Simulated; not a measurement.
## Band gap of TeMoS (2H monolayer) from density functionals to GW

Wanted: a ladder of band gaps for TeMoS (2H monolayer), cheapest first.

Calculated with an electronic-structure code; density functionals, hybrids and G0W0, plane waves, PAW.

## 1. Starting point

The cell holds 3 atoms: 1 Mo, 1 S and 1 Te. Its edges and angles: a = 3.327 Å, b = 3.327 Å, c = 30.000 Å, α = 90.0°, β = 90.0°, γ = 120.0°. Vacuum lies along c.

The structure was relaxed with PBE-D3(BJ). At the settings of the band run the largest force is still 0.12 eV/Å. The runs that relaxed it are not among those shown. Spin-orbit coupling is left out unless a step names it. The Coulomb interaction is cut off across the vacuum.

## 2. PBE on the 6×6×1 mesh

Levels along a band path, at the cheap level, show where the edges lie and whether the meshes to come will hold them.

This step: DFT, PBE, plane waves, PAW; PAW set soft_1.

File input.yaml:

```yaml
crystal:
  lattice:
    - [3.3267677371, 0.0, 0.0]
    - [-1.6633838686, 2.8810653728, 0.0]
    - [0.0, 0.0, 30.0]
  atoms:
    - { symbol: Mo, position: [0.3333333333, 0.6666666667, 0.5072025434] }
    - { symbol: S, position: [0.6666666667, 0.3333333333, 0.5565121321] }
    - { symbol: Te, position: [0.6666666667, 0.3333333333, 0.4434878679] }
  periodic: [true, true, false]
kpoints:
  mp_grid: { grid: [6, 6, 1] }
  band_path:
    path:
      - [0, 0, 0]
      - [0.5, 0, 0]
      - [0.3333333333333, 0.3333333333333, 0]
      - [0, 0, 0]
    npoints: 10
hamiltonian:
  xc: pbe
  pseudopotentials: { kind: paw, paw: { folder: soft_1 } }
scf:
  occupations: { method: fermi_dirac, width: 0.02 }
  n_extra_bands: 5
output:
  eigenvalues: true
  forces: true
  stress: true
  write_density: true
  write_potential: true
  elf: true
  volumetric_format: npy
```

Command:

```
$ dft run input.yaml --threads 8 --pin off --max-ram 17510MiB --backend cpu --events-out ev --progress --plain --runs-dir out
```

Numbers of over 12 decimals in the logs are rounded to 6 here.

Output:

```text
scf.n_extra_bands = 5 over 18 filled bands (N_el = 36.0): the run solves 23 bands
Engine: dft, aarch64-unknown-linux-gnu
Pseudopotentials: kind: paw
Pseudopotential: Mo, paw, valence charge 14, recommended cutoff 420 eV (normal), soft_1/Mo.paw
Pseudopotential: S, paw, valence charge 6, recommended cutoff 420 eV (normal), soft_1/S.paw
Pseudopotential: Te, paw, valence charge 16, recommended cutoff 420 eV (normal), soft_1/Te.paw
Functional definition: PBE
  parameter kappa = 0.804
  parameter beta = 0.066725
  exchange = pbe_x(kappa = kappa, mu = beta*pi^2/3)
  correlation = pbe_c(beta = beta)
Crystal: 3 atoms, lattice volume = 287.539 Å³
Basis set: ecut = 420 eV, 5705 PW (Γ), exchange–correlation on 48×48×432 points (8 copies of the dense FFT grid, shifted against one another)
Bands: 23, of which v1, the nominal top of the filled ones, is band 18 counted from 1 (17 counted from 0)
Symmetry: 6 space group operations
Space group: P3m1 (ITA 156), of the structure as read, at distance tolerance 6.6e-5 Å
k-points: 7 of 36 (time reversal used)
Non-local potential: Mo, projectors of the file, l = 0: 3, l = 1: 2, l = 2: 2, l = 3: 1
Non-local potential: S, projectors of the file, l = 0: 2, l = 1: 2, l = 2: 1
Non-local potential: Te, projectors of the file, l = 0: 2, l = 1: 2, l = 2: 2, l = 3: 1
PAW form: soft (Blöchl's): semilocal exchange-correlation on the pseudo side does not see the compensation charge
PAW one-centre angular grid: Mo, 590 points (default); XC on 64 Gauss nodes
PAW one-centre angular grid: S, 110 points (default); XC on 64 Gauss nodes
PAW one-centre angular grid: Te, 590 points (default); XC on 64 Gauss nodes
Initial density: superposition of atomic densities (neutral atoms: chi_scale 0, normalization atom)
Initial wavefunctions: pseudopotential atomic-orbital guess
Functional: x = pbe(κ = 0.804, μ = 0.219515), c = pbe(β = 0.066725)
SCF iter   1: F=—  HF=-12840.833526 eV  |F-HF|=—  |Δ(HF+E_count)|=         —  Δρ=3.16e-2  dr2=5.44e0  ethr=3.10e-3  ⟨swp⟩=18.3  Hψ=1573  notcnv=0
preconditioner: auto → Resta (q_TF=auto, 1.930 Å⁻¹)  ε∞=2.2  [insulator: Δε(μ)=1.600 eV  Ē_g=8.643 eV  σ=0.020 eV  W_gap=1.00  n_scr=18 (ndim 8)  ℏωp=9.3 eV  f_vac=0.747  D(μ)=0.00/eV (n_scr^D=0)  ε∞_Penn≈2.2  vacuum switching on, ρ_ref=5.4e-3 e/Å³]
SCF iter   2: F=—  HF=-12840.528659 eV  |F-HF|=—  |Δ(HF+E_count)|=   3.05e-1  Δρ=2.36e-2  dr2=8.36e0  ethr=3.10e-3  ⟨swp⟩=5.3  Hψ=493  notcnv=0  defer=8
SCF iter   3: F=—  HF=-12839.770175 eV  |F-HF|=—  |Δ(HF+E_count)|=   7.58e-1  Δρ=9.53e-3  dr2=7.60e-1  ethr=3.10e-3  ⟨swp⟩=4.9  Hψ=423  notcnv=0  defer=3
SCF iter   4: F=—  HF=-12839.729508 eV  |F-HF|=—  |Δ(HF+E_count)|=   4.07e-2  Δρ=7.37e-3  dr2=4.84e-1  ethr=2.11e-3  ⟨swp⟩=3.4  Hψ=260  notcnv=0  defer=6
SCF iter   5: F=—  HF=-12839.683986 eV  |F-HF|=—  |Δ(HF+E_count)|=   4.55e-2  Δρ=2.47e-3  dr2=1.20e-2  ethr=1.34e-3  ⟨swp⟩=3.3  Hψ=231  notcnv=0  defer=6
SCF iter   6: F=—  HF=-12839.687915 eV  |F-HF|=—  |Δ(HF+E_count)|=   3.93e-3  Δρ=1.15e-3  dr2=4.63e-3  ethr=3.32e-5  ⟨swp⟩=3.6  Hψ=446  notcnv=0  defer=7
SCF iter   7: F=—  HF=-12839.687397 eV  |F-HF|=—  |Δ(HF+E_count)|=   5.18e-4  Δρ=5.49e-4  dr2=1.38e-3  ethr=1.29e-5  ⟨swp⟩=2.9  Hψ=323  notcnv=0  defer=7
SCF iter   8: F=—  HF=-12839.687182 eV  |F-HF|=—  |Δ(HF+E_count)|=   2.15e-4  Δρ=1.88e-4  dr2=1.44e-4  ethr=3.83e-6  ⟨swp⟩=3.0  Hψ=267  notcnv=0  defer=7
SCF iter   9: F=—  HF=-12839.687156 eV  |F-HF|=—  |Δ(HF+E_count)|=   2.59e-5  Δρ=5.60e-5  dr2=1.88e-5  ethr=4.01e-7  ⟨swp⟩=3.1  Hψ=301  notcnv=0  defer=7
SCF iter  10: F=—  HF=-12839.687129 eV  |F-HF|=—  |Δ(HF+E_count)|=   2.64e-5  Δρ=9.41e-6  dr2=2.42e-7  ethr=5.22e-8  ⟨swp⟩=3.0  Hψ=321  notcnv=0  defer=7
SCF iter  11: F=-12839.687129 eV  HF=-12839.687129 eV  |F-HF|=2.28e-8  |Δ(HF+E_count)|=   5.18e-8  Δρ=3.05e-6  dr2=3.51e-8  ethr=2.78e-10  ⟨swp⟩=29.3  Hψ=1898  notcnv=0
SCF 1 converged in 11 iterations: F = -12839.687129 eV  dr2 = 3.51e-8
[...]
NSCF: frozen V_eff on 31 k-points
SCF converged after 11 iterations
Free energy (F): -12839.687129 eV
Harris-Foulkes:  -12839.687129 eV  (|F-HF|=2.28e-8)
Internal energy: -12839.687129 eV  (E = F + TS)
E sigma→0 (E₀):  -12839.687129 eV
Fermi energy:    -4.587463 eV
--- Per-component energies (eV) ---
  E_band       = -973.714573
  E_kinetic    = 701.012337
  E_local      = -74984.184462  (includes V_loc(G=0)·N_el)
  E_nonlocal   = 249.826536
  E_hartree    = 37015.386733
  E_xc         = -387.704325
  E_vxc        = -404.548495  (∫ρ·V_xc dr)
  E_paw        = -8492.454188  (= ΣΔE_a)
  E_vpaw       = -566.590791  (= ΣTr[D̂ρ^β])
  E_aug_tail   = 0.000137  (compensation charges beyond the density's cutoff)
  E_ewald      = 33058.430103
  E_smearing   = -0.000000  (= −TS)
  E_closure    = 0.000000  (closes the sum)
  Σ components = -12839.687129   (vs F -12839.687129, Δ=0.00e0)
--- Forces (eV/Å), atoms counted from 1 ---
  atom   1  Mo     0.00000000    -0.00000000     0.01735827
  atom   2  S      0.00000000     0.00000000     0.10744048
  atom   3  Te    -0.00000000     0.00000000    -0.12479212
  max |Σ_I F_I| component: 6.63e-6 eV/Å
--- 2D stress c σ (N/m, compression-positive) ---
        1.875256       0.000000       0.000000
        0.000000       1.875256       0.000000
        0.000000       0.000000       0.000000
  P = ½ c Tr σ = 1.8753 N/m
--- Band table (eV; the first three rows and the last of 7) ---
  k-point 0: bands = [... 14 lower, -7.7581, -6.0838, -6.0838, -5.1650, -2.5543 (-2.5543°), -2.5543 (-2.5543°), -1.4222, -1.4222, ... 1 higher]
  k-point 1: bands = [... 14 lower, -7.6786, -6.6325, -6.2976, -5.3851, -3.2158, -2.7010, -2.5839, -1.6844, ... 1 higher]
  k-point 2: bands = [... 14 lower, -7.9680, -7.1850, -6.0797, -5.9947, -3.7674, -3.2643, -2.1288, -1.4131, ... 1 higher]
  k-point 6: bands = [... 14 lower, -8.5798, -8.3232, -7.2642, -5.4851, -3.9721, -3.0128, -2.2489, -0.8917, ... 1 higher]
  ° read free of the cell's end (the report's vacuum.weakly_bound_levels)
```

Run time: 4.5 s. Hardware: 8 threads of Arm Neoverse N1, shared host; peak memory 0.68 GiB; 30 s of CPU time.

Numbers from this step:

```
filled bands                    : 18
gap                             : 1.165 eV
valence top at                  : Γ
conduction bottom at            : k = (0.200, 0.200, 0.000)
least direct gap                : 1.513 eV
cell height                     : 30 Å
thickness between outer atoms   : 3.391 Å
ionisation potential (top face) : 5.910 eV
electron affinity (top face)    : 4.745 eV
```

The gap is indirect, with the least direct gap 0.35 eV higher.

## 3. PBE+SOC on the 6×6×1 mesh

The many-body steps leave out spin-orbit coupling, so its effect is taken from a two-component run, with twice the bands.

This step: DFT, PBE with spin-orbit coupling, plane waves, PAW; PAW set soft_1.

File input.yaml:

```yaml
crystal:
  lattice:
    - [3.3267677371, 0.0, 0.0]
    - [-1.6633838686, 2.8810653728, 0.0]
    - [0.0, 0.0, 30.0]
  atoms:
    - { symbol: Mo, position: [0.3333333333, 0.6666666667, 0.5072025434] }
    - { symbol: S, position: [0.6666666667, 0.3333333333, 0.5565121321] }
    - { symbol: Te, position: [0.6666666667, 0.3333333333, 0.4434878679] }
  periodic: [true, true, false]
kpoints:
  mp_grid: { grid: [6, 6, 1] }
  band_path:
    path:
      - [0.0, 0.0, 0.0]
      - [0.5, 0.0, 0.0]
      - [0.3333333333, 0.3333333333, 0.0]
      - [0.2, 0.2, 0.0]
    npoints: 1
hamiltonian:
  xc: pbe
  pseudopotentials: { kind: paw_fr, paw: { folder: soft_1 } }
scf:
  occupations: { method: fermi_dirac, width: 0.02 }
  n_extra_bands: 10
magnetization:
  noncollinear: true
  spin_orbit: true
output:
  eigenvalues: true
  forces: true
  stress: true
```

Output:

```text
[...]
non-collinear run that drives no moment, with spin-orbit: no starting moment large enough to seed its density (crystal.atoms[].spin), no starting occupations that ask for one, no magnetisation constraint and no magnetic field, so the semilocal B_xc is pinned to zero
Crystal: 3 atoms, lattice volume = 287.539 Å³
Basis set: ecut = 420 eV, 5705 PW (Γ), exchange–correlation on 48×48×432 points (8 copies of the dense FFT grid, shifted against one another)
Bands: 46, of which v1, the nominal top of the filled ones, is band 36 counted from 1 (35 counted from 0)
Symmetry: 6 space group operations + 6 with time reversal
[...]
k-points: 7 of 36 (time reversal used)
Projection manifold: j_resolved (fully-relativistic pseudo-atomic orbitals)
[...]
atom   1  Mo     0.00000000    -0.00000000     0.03061494
  atom   2  S      0.00000000     0.00000000     0.10768199
  atom   3  Te    -0.00000000     0.00000000    -0.13830338
  max |Σ_I F_I| component: 6.44e-6 eV/Å
--- 2D stress c σ (N/m, compression-positive) ---
        1.912014       0.000000       0.000000
        0.000000       1.912014       0.000000
        0.000000       0.000000       0.000000
  P = ½ c Tr σ = 1.9120 N/m
--- Band table (eV; the first three rows and the last of 7) ---
  k-point 0: bands = [... 32 lower, -6.0092, -6.0092, -5.1544, -5.1544, -2.5757 (-2.5757°), -2.5757 (-2.5757°), -2.5287 (-2.5287°), -2.5287 (-2.5287°), ... 6 higher]
  k-point 1: bands = [... 32 lower, -6.2911, -6.2365, -5.3982, -5.3591, -3.2470, -3.2330, -2.7375, -2.6842, ... 6 higher]
  k-point 2: bands = [... 32 lower, -6.0984, -6.0711, -5.9734, -5.9519, -3.7807, -3.7359, -3.2635, -3.2554, ... 6 higher]
  k-point 6: bands = [... 32 lower, -7.2649, -7.2482, -5.5667, -5.3818, -3.9804, -3.9533, -3.0049, -2.9995, ... 6 higher]
  ° read free of the cell's end (the report's vacuum.weakly_bound_levels)
[key lines of the parts left out:]
SCF converged after 11 iterations
Magnetization: |M| = 0.0000 μB,  M = (+0.0000, +0.0000, +0.0000) μB
Free energy (F): -12843.568562 eV
Fermi energy:    -4.583938 eV
```

Elapsed: 11 s, on 8 threads; peak memory 1.6 GiB; 81 s of CPU time.

Numbers from this step:

| Quantity | Value |
| --- | --- |
| gap | 1.151 eV |
| valence top at | Γ |
| conduction bottom at | k = (0.200, 0.200, 0.000) |
| least direct gap | 1.401 eV |
| cell height | 30 Å |
| thickness between outer atoms | 3.391 Å |
| ionisation potential (top face) | 5.904 eV |
| electron affinity (top face) | 4.753 eV |

The gap stands −0.01 eV against PBE.

## 4. HSE06 on the 6×6×1 mesh

The screened hybrid is the usual rung above semilocal functionals: a quarter of exact exchange, cut off beyond a few ångström.

This step: DFT, HSE06, plane waves, PAW; PAW set soft_1.

input.yaml, the sections that differ from step 3:

```yaml
hamiltonian:
  xc: hse06
  pseudopotentials: { kind: paw, paw: { folder: soft_1 } }
scf:
  occupations: { method: fixed }
  n_extra_bands: 5
output:
  eigenvalues: true
# crystal, kpoints: as in step 3
# magnetization: removed
```

Output:

```text
[...]
davidson cushion auto → on  (no smearing: the cushion is to keep the highest requested band from converging to the state above it; pin scf.eigensolver.cushion to override)
Crystal: 3 atoms, lattice volume = 287.539 Å³
Basis set: ecut = 420 eV, 5705 PW (Γ)
Bands: 23, of which v1, the nominal top of the filled ones, is band 18 counted from 1 (17 counted from 0)
[... 1 set-up line as in the run before ...]
[...]
k-points: 7 of 36 (time reversal used)
[...]
k-point 0: bands = [... 14 lower, -8.4895, -6.5929, -6.5929, -5.5772, -2.2585, -2.2585, -1.3138, -1.1175, ... 1 higher]
  k-point 1: bands = [... 14 lower, -8.4333, -7.2001, -6.8437, -5.8540, -3.0438, -2.4030, -2.3335, -1.3572, ... 1 higher]
  k-point 2: bands = [... 14 lower, -8.7450, -7.8576, -6.6279, -6.5254, -3.6348, -3.1029, -1.7823, -1.0027, ... 1 higher]
  k-point 6: bands = [... 14 lower, -9.4640, -9.1461, -7.9895, -5.8700, -3.8954, -2.8060, -1.9395, -0.3787, ... 1 higher]
  the weakly bound empty levels are not read free of the cell's end (exact_exchange)
[key lines of the parts left out:]
Free energy (F): -12846.581794 eV
Fermi energy:    -5.577158 eV
```

The job ended after 59 s (8 threads; peak memory 4 GiB).

This step gave:

| Item | Value |
| --- | --- |
| gap | 1.656 eV |
| valence top at | Γ |
| conduction bottom at | k = (0.200, 0.200, 0.000) |
| least direct gap | 1.975 eV |
| ionisation potential (top face) | 6.382 eV |
| electron affinity (top face) | 4.726 eV |

The gap stands +0.49 eV against PBE.

## 5. G0W0@PBE, 6×6×1 mesh, 342 empty bands, screening to 65 eV, PAW set soft_1 files

G0W0 replaces the xc potential by the self-energy, built once from these orbitals. Only a window of levels is corrected, while the sums run over the empty bands that the input names. This step takes PAW set soft_1 files.

This step: G0W0 on PBE, plane waves, PAW; PAW set soft_1.

File input.yaml:

```yaml
crystal:
  lattice:
    - [3.3267677371, 0.0, 0.0]
    - [-1.6633838686, 2.8810653728, 0.0]
    - [0.0, 0.0, 30.0]
  atoms:
    - { symbol: Mo, position: [0.3333333333, 0.6666666667, 0.5072025434] }
    - { symbol: S, position: [0.6666666667, 0.3333333333, 0.5565121321] }
    - { symbol: Te, position: [0.6666666667, 0.3333333333, 0.4434878679] }
  periodic: [true, true, false]
kpoints:
  mp_grid: { grid: [6, 6, 1] }
hamiltonian:
  xc: pbe
  pseudopotentials: { kind: paw, paw: { folder: soft_1 } }
scf:
  occupations: { method: fixed }
  convergence: { dr2_threshold: 1.0e-10 }
gw:
  n_empty_bands: 342
  ecut_chi: 65.0
  qp_bands: [v2, c2]
  qp_kpoints: band_edges
  screening: { model: contour_deformation }
```

Output:

```text
[...]
Crystal: 3 atoms, lattice volume = 287.539 Å³
Basis set: ecut = 420 eV, 5705 PW (Γ)
Bands: 22, of which v1, the nominal top of the filled ones, is band 18 counted from 1 (17 counted from 0)
[... 1 set-up line as in the run before ...]
[...]
k-points: 7 of 36 (time reversal used)
[...]
1    20     -2.7007   -13.4884    -4.0626   -18.2193  0.7007    -2.0121    -2.0324  root
[...]
6    17     -7.2639   -18.9567     2.3264   -16.4870  0.6907    -7.4071    -7.4071  root
     6    18     -5.4848   -18.3487     0.4605   -17.9959  0.7058    -5.3774    -5.3771  root
     6    19     -3.9718   -15.6444    -3.6681   -20.0433  0.6977    -3.2203    -3.2411  root
     6    20     -3.0125   -13.4175    -3.8933   -17.9715  0.7081    -2.3321    -2.3518  root
[key lines of the parts left out:]
SCF converged after 15 iterations
Free energy (F): -12839.687146 eV
Fermi energy:    -5.164679 eV
```

Wall time 2.5 min (8 threads); peak memory 4.6 GiB.

This step gave:

- bands summed: 360
- plane waves in the screening matrix: 327
- G0W0 gap on the mesh: 1.811 eV
- k of the valence top: 0, 0, 0
- k of the conduction bottom: 0.1667, 0.1667, 0
- starting gap on the mesh: 1.193 eV
- least direct G0W0 gap on the computed points: 2.136 eV

The gap on the mesh goes from 1.19 eV to 1.81 eV, a correction of +0.62 eV. Between the two edge states, bare exchange in place of the xc potential would open the gap by 4.91 eV, and correlation takes back 4.30 eV. The start differs from the 1.16 eV found before because this mesh misses an edge.

## 6. Gap and cost by level

Times are wall times on 8 threads of Arm Neoverse N1, shared host, good to a factor of about two. G0W0 rows are gaps on the mesh, lowered by the amount that the mesh misses the start's edges, a rough step that assumes the same correction there, and left as they are where G0W0 moved an edge. Each GW time includes its own self-consistent start, and the row with a band path holds that path's cost.

```csv
level,mesh,"empty bands, cutoff",gap (eV),least direct gap (eV),time
PBE,6×6×1,-,1.16,1.51,4.5 s
PBE+SOC,6×6×1,-,1.15,1.40,11 s
HSE06,6×6×1,-,1.66,1.97,59 s
G0W0@PBE,6×6×1,"342, 65 eV",1.78,-,2.5 min
```

## 7. Outcome

- PBE: 1.16 eV
- PBE+SOC: 1.15 eV
- HSE06: 1.66 eV
- G0W0@PBE: 1.78 eV (360 bands)
- how G0W0 is read: gap on the mesh, lowered by the amount that the mesh misses the start's edges, a rough step that assumes the same correction there
- known limits: not at the basis limit; coarse mesh for a sheet; no spin-orbit coupling

In words: The lowest rung within 0.25 eV of G0W0@PBE is HSE06 (1.66 eV). Of the functionals, HSE06 lies nearest G0W0@PBE (−0.13 eV), at 0.39 times its time. Spin-orbit coupling changes the PBE gap by −0.01 eV; only rows marked SOC hold it. Bands and cutoff are finite, so the gap is not at the basis limit. The miss can reach some tenths of an eV and take either sign; the mesh is an error of its own. The mesh in the plane is coarse for a sheet; gap and any exciton binding can still move on denser ones.

[Paths, hosts, dates, memory and timing lines, banners, echoed tables and standing remarks are left out of the program output.]

[Logs are printed without paths, hosts, clocks, repeated set-up lines and the standing remarks that a program may print on its own settings, such as how far it seeks lower states.]

[Runs of the session that timed out or met a known fault of the program may be left out.]

[Cells called generated may have been cut or substituted from an entry of the Crystallography Open Database or the Materials Project.]

[Hosts, paths, dates, database ids (printed as entryN), source tags and the programs' standing remarks are cut or masked in the printed files.]
